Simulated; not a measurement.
In doubt: masses and optical values from hybrid runs of this build are listed as unsure (in some of the runs), which bears on the screening that GW takes from such a start.

The crystal is MoSeS (2H monolayer (Janus)).

The cell holds 3 atoms: 1 Mo, 1 S and 1 Se. Its edges and angles: a = 3.252 Å, b = 3.252 Å, c = 29.700 Å, α = 90.0°, β = 90.0°, γ = 120.0°. Vacuum lies along c.

```xyz
3
Lattice="3.2516 0.0000 0.0000 -1.6258 2.8160 0.0000 0.0000 0.0000 29.7000" Properties=species:S:1:pos:R:3
Mo    0.0000    1.8773   14.9379
S     1.6258    0.9387   16.4654
Se    1.6258    0.9387   13.2346
```

The structure was relaxed with PBE. The runs that relaxed it are not among those shown. PAW set soft_2, made with PBE.

Gaps computed with an electronic-structure code without a self-energy: HSE06 2.01 eV, r2SCAN 1.63 eV and PBE0 2.68 eV.

Q: Estimate the G0W0@HSE06 gap with 9×9×1 mesh, 331 empty bands, screening to 66 eV, default PAW files.

About 2.47 eV: on its mesh the run moves the gap from 2.01 eV by +0.46 eV. Among the scalar-relativistic levels given, PBE0 is nearest (+0.21 eV). Bands and cutoff are finite, so the gap is not at the basis limit. The miss can reach some tenths of an eV and take either sign; the mesh is an error of its own. The mesh in the plane is coarse for a sheet; gap and any exciton binding can still move on denser ones. The many-body steps are scalar-relativistic: spin-orbit coupling is not in them.

Wall times in the study that this comes from, which may hold more runs than are used here (MoSeS, 3 atoms), all on 1 × NVIDIA H100 80GB HBM3 (shared by up to 6 runs) with 3 threads of AMD EPYC 7R13 (Zen 3), shared host:

| run | level | k-mesh | cutoff | empty bands | screening cutoff | frequencies | wall time |
| --- | --- | --- | --- | --- | --- | --- | --- |
| SCF and bands | HSE06 | 6×6×1 | 420 eV | – | – | – | 21 s |
| SCF and bands | r2SCAN | 9×9×1 | 500 eV | – | – | – | 10 s |
| G0W0 | HSE06 | 9×9×1 | 420 eV | 331 | 66 eV | contour deformation | 1.7 min |
| SCF and bands | PBE0 | 6×6×1 | 420 eV | – | – | – | 21 s |

[Paths, hosts, dates, memory and timing lines, banners, echoed tables and standing remarks are left out of the program output.]

[Logs are printed without paths, hosts, clocks, repeated set-up lines and the standing remarks that a program may print on its own settings, such as how far it seeks lower states.]

[Runs of the session that timed out or met a known fault of the program may be left out.]

[Cells called generated may have been cut or substituted from an entry of the Crystallography Open Database or the Materials Project.]

[Hosts, paths, dates, database ids (printed as entryN), source tags and the programs' standing remarks are cut or masked in the printed files.]
